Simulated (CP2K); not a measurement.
# Core excitations of formamide dimer, part 2 of 3

Where do the core excitations of formamide dimer lie (N K and O K edges), and which settings decide that?

CP2K 2026.2; core excitations of formamide dimer by linear-response TDDFT with core-valence separation.

So far. Step 2 (Geometry): The optimisation converged. Bond lengths (Å): N1–C2 1.346, C2–O3 1.246, N4–C5 1.346, C5–O6 1.246, N–H 1.013 to 1.043, C–H 1.110. Step 4 (GW2X correction, N K edge): Against PBEh(45%) in aug-cc-pVDZ, the leading lines move by +5.36 eV (N1, to 402.62) and +5.36 eV (N4, to 402.62).

**5. O K edge, PBEh(45%), aug-cc-pVDZ**

Level of this step: core excitations by linear-response TDDFT with core-valence separation, all-electron GAPW, PBEh(45%) (CP2K).

These atoms are excited: O3 (bonded to C, takes 1 H bond) and O6 (bonded to C, takes 1 H bond).

Input file run.inp:

```
&GLOBAL
  PROJECT mol
  RUN_TYPE ENERGY
  PRINT_LEVEL LOW
  PREFERRED_DIAG_LIBRARY SCALAPACK
&END GLOBAL
&FORCE_EVAL
  &DFT
    BASIS_SET_FILE_NAME EMSL_BASIS_SETS
    POTENTIAL_FILE_NAME POTENTIAL
    AUTO_BASIS RI_XAS MEDIUM
    CHARGE 0
    &MGRID
      CUTOFF 300
      REL_CUTOFF 50
      NGRIDS 5
    &END MGRID
    &QS
      METHOD GAPW
    &END QS
    &POISSON
      PERIODIC NONE
      PSOLVER WAVELET
    &END POISSON
    &SCF
      SCF_GUESS RESTART
      EPS_SCF 1.0E-07
      MAX_SCF 60
    &END SCF
    &XC
      &XC_FUNCTIONAL
        &HYB_GGA_XC_PBEH
          _BETA 0.45
        &END HYB_GGA_XC_PBEH
      &END XC_FUNCTIONAL
      &HF
        FRACTION 0.45
        &MEMORY
          MAX_MEMORY 4800
        &END MEMORY
      &END HF
    &END XC
    &XAS_TDP
      &DONOR_STATES
        DEFINE_EXCITED BY_INDEX
        ATOM_LIST 3 6
        STATE_TYPES 1s 1s
        N_SEARCH 6
        LOCALIZE
      &END DONOR_STATES
      TAMM_DANCOFF T
      N_EXCITED 24
      GRID O 150 200
      &KERNEL
        RI_REGION 3
        &XC_FUNCTIONAL
          &HYB_GGA_XC_PBEH
            _BETA 0.45
          &END HYB_GGA_XC_PBEH
        &END XC_FUNCTIONAL
        &EXACT_EXCHANGE
          FRACTION 0.45
        &END EXACT_EXCHANGE
      &END KERNEL
    &END XAS_TDP
    &LOCALIZE
    &END LOCALIZE
  &END DFT
  &SUBSYS
    &CELL
      ABC 14 14 14
      PERIODIC NONE
    &END CELL
    &TOPOLOGY
      &CENTER_COORDINATES
      &END CENTER_COORDINATES
    &END TOPOLOGY
    &COORD
      N     1.558015    0.366084   -0.839879
      C     1.642142   -0.954032   -0.591267
      O     0.760134   -1.645123   -0.047356
      N    -1.558015   -0.366084    0.839879
      C    -1.642142    0.954032    0.591267
      O    -0.760134    1.645123    0.047356
      H     2.343195    0.840194   -1.270232
      H     0.716896    0.906943   -0.542104
      H     2.594295   -1.417884   -0.923227
      H    -2.343195   -0.840194    1.270232
      H    -0.716896   -0.906943    0.542104
      H    -2.594295    1.417884    0.923227
    &END COORD
    &KIND N
      BASIS_SET aug-cc-pVDZ
      POTENTIAL ALL
    &END KIND
    &KIND C
      BASIS_SET aug-cc-pVDZ
      POTENTIAL ALL
    &END KIND
    &KIND O
      BASIS_SET aug-cc-pVDZ
      POTENTIAL ALL
    &END KIND
    &KIND H
      BASIS_SET aug-cc-pVDZ
      POTENTIAL ALL
    &END KIND
  &END SUBSYS
&END FORCE_EVAL
```

The run is started by

```
$ OMP_NUM_THREADS=2 cp2k.psmp -i run.inp -o run.out
```

Numbers of over 12 decimals in the logs are rounded to 6 here.

The program printed:

```text
 [... SCF ...]
 Total energy:                                              -339.497986
 [...]
  # Start of calculations for donor state of type 1s for atom   3 of kind O
    The following localized MO(s) have been associated with the donor state(s)
    based on the overlap with the components of a minimal STO basis:
                                             Spin   MO index     overlap(sum)
                                                1          1          0.99625
[...]
Mulliken population analysis retricted to the associated MO(s) yields:
                                                  Spin  MO index     charge
                                                     1         2      0.996
    Calculations done:
    First singlet XAS excitation energy (eV):                527.779246
  !===========================================================================!
  !     End of TDDFPT driven X-rays absorption spectroscopy calculations      !
  !===========================================================================!
 ENERGY| Total FORCE_EVAL ( QS ) energy [hartree]           -339.497986
```

It took 29 s on 2 threads of Arm Neoverse V1, shared host; peak memory 2.1 GiB; 50 s of CPU time.

192 basis functions. The leading line of an atom is its first one with 35 % of the strongest within 2.5 eV of its lowest line over the strength cut. The first lines with a strength over 0.0015, states within 0.01 eV together:

| atom | energy (eV) | states | strength, one atom |
| --- | --- | --- | --- |
| O3 (bonded to C, takes 1 H bond) | 527.78 | 1 | 0.0335 |
|  | 531.77 | 1 | 0.0017 |
|  | 533.03 | 1 | 0.0030 |
|  | 533.28 | 1 | 0.0033 |
|  | 534.31 | 1 | 0.0023 |
|  | 535.31 | 1 | 0.0025 |
|  | 535.42 | 1 | 0.0126 |
| O6 (bonded to C, takes 1 H bond) | 527.78 | 1 | 0.0335 |
|  | 531.77 | 1 | 0.0017 |
|  | 533.03 | 1 | 0.0030 |
|  | 533.28 | 1 | 0.0033 |
|  | 534.31 | 1 | 0.0023 |
|  | 535.31 | 1 | 0.0025 |
|  | 535.42 | 1 | 0.0126 |

On this uncorrected scale the thresholds (GW2X ionisation energy less its shift, from the run below) lie at O3 532.5 and O6 532.5 eV; lines above them are discretised continuum.

Broadened with Gaussians of full width 0.5 eV, alike atoms added (oscillator strength per eV; rows of zeros left out):

| E (eV) | sum | O3 | O6 |
| --- | --- | --- | --- |
| 527.25 | 0.006 | 0.003 | 0.003 |
| 527.50 | 0.053 | 0.027 | 0.027 |
| 527.75 | 0.124 | 0.062 | 0.062 |
| 528.00 | 0.073 | 0.037 | 0.037 |
| 528.25 | 0.011 | 0.006 | 0.006 |
| 530.50 | 0.001 | 0.000 | 0.000 |
| 530.75 | 0.003 | 0.001 | 0.001 |
| 531.00 | 0.004 | 0.002 | 0.002 |
| 531.25 | 0.003 | 0.001 | 0.001 |
| 531.50 | 0.006 | 0.003 | 0.003 |
| 531.75 | 0.010 | 0.005 | 0.005 |
| 532.00 | 0.008 | 0.004 | 0.004 |
| 532.25 | 0.005 | 0.003 | 0.003 |
| 532.50 | 0.004 | 0.002 | 0.002 |
| 532.75 | 0.006 | 0.003 | 0.003 |
| 533.00 | 0.017 | 0.008 | 0.008 |
| 533.25 | 0.021 | 0.011 | 0.011 |
| 533.50 | 0.012 | 0.006 | 0.006 |
| 533.75 | 0.008 | 0.004 | 0.004 |
| 534.00 | 0.013 | 0.006 | 0.006 |
| 534.25 | 0.019 | 0.010 | 0.010 |
| 534.50 | 0.019 | 0.009 | 0.009 |
| 534.75 | 0.014 | 0.007 | 0.007 |
| 535.00 | 0.016 | 0.008 | 0.008 |
| 535.25 | 0.049 | 0.025 | 0.025 |
| 535.50 | 0.085 | 0.042 | 0.042 |
| 535.75 | 0.075 | 0.038 | 0.038 |

**6. GW2X correction, O K edge**

Changed: GW2X switched on. The orbitals of the earlier run with this functional and basis are copied in, so most of the SCF is skipped.

run.inp, as its differences from that of step 5:

```diff
@@ -64,2 +64,4 @@
       &END KERNEL
+      &GW2X
+      &END GW2X
     &END XAS_TDP
```

The program printed:

```text
 [... SCF ...]
 Total energy:                                              -339.497986
 [...]
  # Start of calculations for donor state of type 1s for atom   3 of kind O
    The following localized MO(s) have been associated with the donor state(s)
    based on the overlap with the components of a minimal STO basis:
                                             Spin   MO index     overlap(sum)
                                                1          1          0.99625
[...]
4                        0.000142
      Final GW2X shift for this donor MO (eV):   4.621824
    Calculations done:
    First singlet XAS excitation energy (eV):                532.401070
    Ionization potentials for XPS (GW2X):                    537.101262
  !===========================================================================!
  !     End of TDDFPT driven X-rays absorption spectroscopy calculations      !
  !===========================================================================!
 ENERGY| Total FORCE_EVAL ( QS ) energy [hartree]           -337.919824
```

Run time: 32 s. Hardware: 2 threads; peak memory 2.3 GiB; 54 s of CPU time.

The closing ENERGY line (-337.920 Ha) differs from the SCF total energy (-339.498 Ha); it is printed after the GW2X step and isn't used here.

Against PBEh(45%) in aug-cc-pVDZ, the leading lines move by +4.62 eV (O3, to 532.40) and +4.62 eV (O6, to 532.40).

| atom | GW2X shift (eV) | core ionisation energy (eV) | leading line (eV) | term value (eV) |
| --- | --- | --- | --- | --- |
| O3 | 4.62 | 537.10 | 532.40 | 4.70 |
| O6 | 4.62 | 537.10 | 532.40 | 4.70 |

**7. Another functional, N K edge**

Changed: functional from PBEh(45%) to PBE0.

Input file run.inp:

```
&GLOBAL
  PROJECT mol
  RUN_TYPE ENERGY
  PRINT_LEVEL LOW
  PREFERRED_DIAG_LIBRARY SCALAPACK
&END GLOBAL
&FORCE_EVAL
  &DFT
    BASIS_SET_FILE_NAME EMSL_BASIS_SETS
    POTENTIAL_FILE_NAME POTENTIAL
    AUTO_BASIS RI_XAS MEDIUM
    CHARGE 0
    &MGRID
      CUTOFF 300
      REL_CUTOFF 50
      NGRIDS 5
    &END MGRID
    &QS
      METHOD GAPW
    &END QS
    &POISSON
      PERIODIC NONE
      PSOLVER WAVELET
    &END POISSON
    &SCF
      SCF_GUESS ATOMIC
      EPS_SCF 1.0E-07
      MAX_SCF 60
    &END SCF
    &XC
      &XC_FUNCTIONAL
        &HYB_GGA_XC_PBEH
        &END HYB_GGA_XC_PBEH
      &END XC_FUNCTIONAL
      &HF
        FRACTION 0.25
        &MEMORY
          MAX_MEMORY 4800
        &END MEMORY
      &END HF
    &END XC
    &XAS_TDP
      &DONOR_STATES
        DEFINE_EXCITED BY_INDEX
        ATOM_LIST 1 4
        STATE_TYPES 1s 1s
        N_SEARCH 6
        LOCALIZE
      &END DONOR_STATES
      TAMM_DANCOFF T
      N_EXCITED 24
      GRID N 150 200
      &KERNEL
        RI_REGION 3
        &XC_FUNCTIONAL
          &HYB_GGA_XC_PBEH
          &END HYB_GGA_XC_PBEH
        &END XC_FUNCTIONAL
        &EXACT_EXCHANGE
          FRACTION 0.25
        &END EXACT_EXCHANGE
      &END KERNEL
    &END XAS_TDP
    &LOCALIZE
    &END LOCALIZE
  &END DFT
  &SUBSYS
    &CELL
      ABC 14 14 14
      PERIODIC NONE
    &END CELL
    &TOPOLOGY
      &CENTER_COORDINATES
      &END CENTER_COORDINATES
    &END TOPOLOGY
    &COORD
      N     1.558015    0.366084   -0.839879
      C     1.642142   -0.954032   -0.591267
      O     0.760134   -1.645123   -0.047356
      N    -1.558015   -0.366084    0.839879
      C    -1.642142    0.954032    0.591267
      O    -0.760134    1.645123    0.047356
      H     2.343195    0.840194   -1.270232
      H     0.716896    0.906943   -0.542104
      H     2.594295   -1.417884   -0.923227
      H    -2.343195   -0.840194    1.270232
      H    -0.716896   -0.906943    0.542104
      H    -2.594295    1.417884    0.923227
    &END COORD
    &KIND N
      BASIS_SET aug-cc-pVDZ
      POTENTIAL ALL
    &END KIND
    &KIND C
      BASIS_SET aug-cc-pVDZ
      POTENTIAL ALL
    &END KIND
    &KIND O
      BASIS_SET aug-cc-pVDZ
      POTENTIAL ALL
    &END KIND
    &KIND H
      BASIS_SET aug-cc-pVDZ
      POTENTIAL ALL
    &END KIND
  &END SUBSYS
&END FORCE_EVAL
```

The program printed:

```text
 [... SCF ...]
 Total energy:                                              -339.491217
 [...]
  # Start of calculations for donor state of type 1s for atom   1 of kind N
    The following localized MO(s) have been associated with the donor state(s)
    based on the overlap with the components of a minimal STO basis:
                                             Spin   MO index     overlap(sum)
                                                1          3          0.99340
[...]
Mulliken population analysis retricted to the associated MO(s) yields:
                                                  Spin  MO index     charge
                                                     1         4      0.993
    Calculations done:
    First singlet XAS excitation energy (eV):                390.011854
  !===========================================================================!
  !     End of TDDFPT driven X-rays absorption spectroscopy calculations      !
  !===========================================================================!
 ENERGY| Total FORCE_EVAL ( QS ) energy [hartree]           -339.491217
```

The job ended after 87 s (2 threads; peak memory 2.2 GiB; 2.5 min of CPU time).

Against PBEh(45%) in aug-cc-pVDZ, the leading lines move by -7.25 eV (N1, to 390.01) and -7.25 eV (N4, to 390.01); the strength of N1's goes from 0.0244 to 0.0184. The next line of N1 over the strength cut lies 0.88 eV higher, against 1.11.

**8. Another basis, N K edge**

Changed: basis from aug-cc-pVDZ to 6-31G*.

Input file run.inp:

```
&GLOBAL
  PROJECT mol
  RUN_TYPE ENERGY
  PRINT_LEVEL LOW
  PREFERRED_DIAG_LIBRARY SCALAPACK
&END GLOBAL
&FORCE_EVAL
  &DFT
    BASIS_SET_FILE_NAME EMSL_BASIS_SETS
    POTENTIAL_FILE_NAME POTENTIAL
    AUTO_BASIS RI_XAS MEDIUM
    CHARGE 0
    &MGRID
      CUTOFF 300
      REL_CUTOFF 50
      NGRIDS 5
    &END MGRID
    &QS
      METHOD GAPW
    &END QS
    &POISSON
      PERIODIC NONE
      PSOLVER WAVELET
    &END POISSON
    &SCF
      SCF_GUESS ATOMIC
      EPS_SCF 1.0E-07
      MAX_SCF 60
    &END SCF
    &XC
      &XC_FUNCTIONAL
        &HYB_GGA_XC_PBEH
          _BETA 0.45
        &END HYB_GGA_XC_PBEH
      &END XC_FUNCTIONAL
      &HF
        FRACTION 0.45
        &MEMORY
          MAX_MEMORY 4800
        &END MEMORY
      &END HF
    &END XC
    &XAS_TDP
      &DONOR_STATES
        DEFINE_EXCITED BY_INDEX
        ATOM_LIST 1 4
        STATE_TYPES 1s 1s
        N_SEARCH 6
        LOCALIZE
      &END DONOR_STATES
      TAMM_DANCOFF T
      N_EXCITED 24
      GRID N 150 200
      &KERNEL
        RI_REGION 3
        &XC_FUNCTIONAL
          &HYB_GGA_XC_PBEH
            _BETA 0.45
          &END HYB_GGA_XC_PBEH
        &END XC_FUNCTIONAL
        &EXACT_EXCHANGE
          FRACTION 0.45
        &END EXACT_EXCHANGE
      &END KERNEL
    &END XAS_TDP
    &LOCALIZE
    &END LOCALIZE
  &END DFT
  &SUBSYS
    &CELL
      ABC 14 14 14
      PERIODIC NONE
    &END CELL
    &TOPOLOGY
      &CENTER_COORDINATES
      &END CENTER_COORDINATES
    &END TOPOLOGY
    &COORD
      N     1.558015    0.366084   -0.839879
      C     1.642142   -0.954032   -0.591267
      O     0.760134   -1.645123   -0.047356
      N    -1.558015   -0.366084    0.839879
      C    -1.642142    0.954032    0.591267
      O    -0.760134    1.645123    0.047356
      H     2.343195    0.840194   -1.270232
      H     0.716896    0.906943   -0.542104
      H     2.594295   -1.417884   -0.923227
      H    -2.343195   -0.840194    1.270232
      H    -0.716896   -0.906943    0.542104
      H    -2.594295    1.417884    0.923227
    &END COORD
    &KIND N
      BASIS_SET 6-31G*
      POTENTIAL ALL
    &END KIND
    &KIND C
      BASIS_SET 6-31G*
      POTENTIAL ALL
    &END KIND
    &KIND O
      BASIS_SET 6-31G*
      POTENTIAL ALL
    &END KIND
    &KIND H
      BASIS_SET 6-31G*
      POTENTIAL ALL
    &END KIND
  &END SUBSYS
&END FORCE_EVAL
```

The program printed:

```text
 [... SCF ...]
 Total energy:                                              -339.426668
 [...]
  # Start of calculations for donor state of type 1s for atom   1 of kind N
    The following localized MO(s) have been associated with the donor state(s)
    based on the overlap with the components of a minimal STO basis:
                                             Spin   MO index     overlap(sum)
                                                1          4          0.99817
[...]
Mulliken population analysis retricted to the associated MO(s) yields:
                                                  Spin  MO index     charge
                                                     1         3      0.999
    Calculations done:
    First singlet XAS excitation energy (eV):                397.455069
  !===========================================================================!
  !     End of TDDFPT driven X-rays absorption spectroscopy calculations      !
  !===========================================================================!
 ENERGY| Total FORCE_EVAL ( QS ) energy [hartree]           -339.426668
```

The job ended after 48 s (2 threads; peak memory 1.5 GiB; 73 s of CPU time).

Against PBEh(45%) in aug-cc-pVDZ, the leading lines move by +0.19 eV (N1, to 397.45) and +0.19 eV (N4, to 397.45). The next line of N1 over the strength cut lies 1.76 eV higher, against 1.11.

| atom | energy (eV) | states | strength, one atom |
| --- | --- | --- | --- |
| N1 (bonded to C and 2 H, gives 1 H bond) | 397.45 | 1 | 0.0237 |
|  | 399.21 | 1 | 0.0264 |
|  | 401.98 | 1 | 0.0080 |
|  | 402.85 | 1 | 0.0251 |
| N4 (bonded to C and 2 H, gives 1 H bond) | 397.45 | 1 | 0.0237 |
|  | 399.21 | 1 | 0.0264 |
|  | 401.98 | 1 | 0.0080 |
|  | 402.85 | 1 | 0.0251 |

[end of part 2 of 3]

[Banner, clock and machine lines of the logs are left out without a mark of their own.]

[Logs are printed without paths, hosts, clocks, repeated set-up lines and the standing remarks that a program may print on its own settings, such as how far it seeks lower states.]

[Hosts, paths, dates, database ids (printed as entryN), source tags and the programs' standing remarks are cut or masked in the printed files.]
